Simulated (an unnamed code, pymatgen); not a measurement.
# From a powder pattern to the unit cell

Radiation: X-rays of λ = 1.095 Å. One phase. It contains Br, Zn, Mg and N.

Calculated pattern (pymatgen): kinematic powder X-ray diffraction, neutral independent atoms without anomalous dispersion, Lorentz-polarisation factor of an unpolarised beam without monochromator, no thermal factor. Listed are lines of intensity 1 or more between 0° and 25°.

```
2θ (°)      I
 6.874   72.2
11.430    2.5
12.683   37.5
13.772    6.1
13.985  100.0
16.931   39.9
18.614    2.4
18.884    3.7
19.863   58.6
20.722   17.1
21.896   58.5
22.581    1.7
22.976    5.3
23.228   10.5
23.260   10.5
23.357   15.3
24.736    6.3
24.822    1.2
```

**Task.** Index the lines, give the cell and say what the absences tell of the space group.

A cell with monoclinic axes accounts for every line: 1/d² = h²a*² + k²b*² + l²c*² + 2hl a*c* cos β*. Least squares over the listed lines gives a*² = 0.033081, b*² = 0.087249, c*² = 0.011989 and 2a*c* cos β* = 0.004370 Å⁻².

```
2θ (°)  1/d² obs     hkl  1/d² calc
 6.874   0.01199     001    0.01199
11.430   0.03308     100    0.03308
12.683   0.04070  1 0 -1    0.04070
13.772   0.04795     002    0.04796
13.985   0.04944     101    0.04944
16.931   0.07230  1 0 -2    0.07230
18.614   0.08725     010    0.08725
18.884   0.08978     102    0.08978
19.863   0.09923     011    0.09924
20.722   0.10791     003    0.10790
21.896   0.12033     110    0.12033
22.581   0.12787  1 0 -3    0.12788
22.976   0.13233     200    0.13232
23.228   0.13521     012    0.13521
23.260   0.13557  2 0 -1    0.13557
23.357   0.13669     111    0.13669
24.736   0.15305     201    0.15305
24.822   0.15410     103    0.15410
```

Cell: a = 5.5315 Å, b = 3.3855 Å, c = 9.1882 Å, β = 96.30°; volume 171.0 Å³. Other choices of a and c in the same plane describe the same lattice.

In the true structure no condition holds for general hkl: the lattice is primitive. The space group sets no further condition on zones or rows. Absences alone leave P2, Pm and P2/m; intensities must choose among them.

The lines alone don't give the cell's content. In the model, 1 formula unit of Mg3ZnBr2N2 fills the cell, 21.4 Å³ a site, density 3.17 g/cm³.

Structure used (Mg3ZnBr2N2, Pm (no. 6)):

| site | atom | x | y | z |
| --- | --- | --- | --- | --- |
| 1b | Br | 0.5380 | 1/2 | 0.1779 |
| 1a | Br | 0.9565 | 0 | 0.8314 |
| 1b | Zn | 0.3364 | 1/2 | 0.4094 |
| 1a | Mg | 0.1723 | 0 | 0.5968 |
| 1b | Mg | 0.7197 | 1/2 | 0.6253 |
| 1a | Mg | 0.7871 | 0 | 0.3762 |
| 1b | N | 0.0011 | 1/2 | 0.4793 |
| 1a | N | 0.5153 | 0 | 0.5279 |

A made-up structure: cell and coordinates come from a PBE relaxation of a made-up starting structure.

Measured cost of the runs behind these results (Mg3ZnBr2N2), all on 4 threads of AMD EPYC 9B45 (Zen 5), shared host:

| program | run | level | atoms | k-mesh | cutoff | wall time |
| --- | --- | --- | --- | --- | --- | --- |
| pymatgen | X-ray powder pattern | – | – | – | – | 1 s |
| unnamed code | cell relaxation | PBE | 8 | 5×8×4 | 420 eV | 1.8 min |

[Logs are printed without paths, hosts, clocks, repeated set-up lines and the standing remarks that a program may print on its own settings, such as how far it seeks lower states.]

[A formula made up here can match a known compound.]
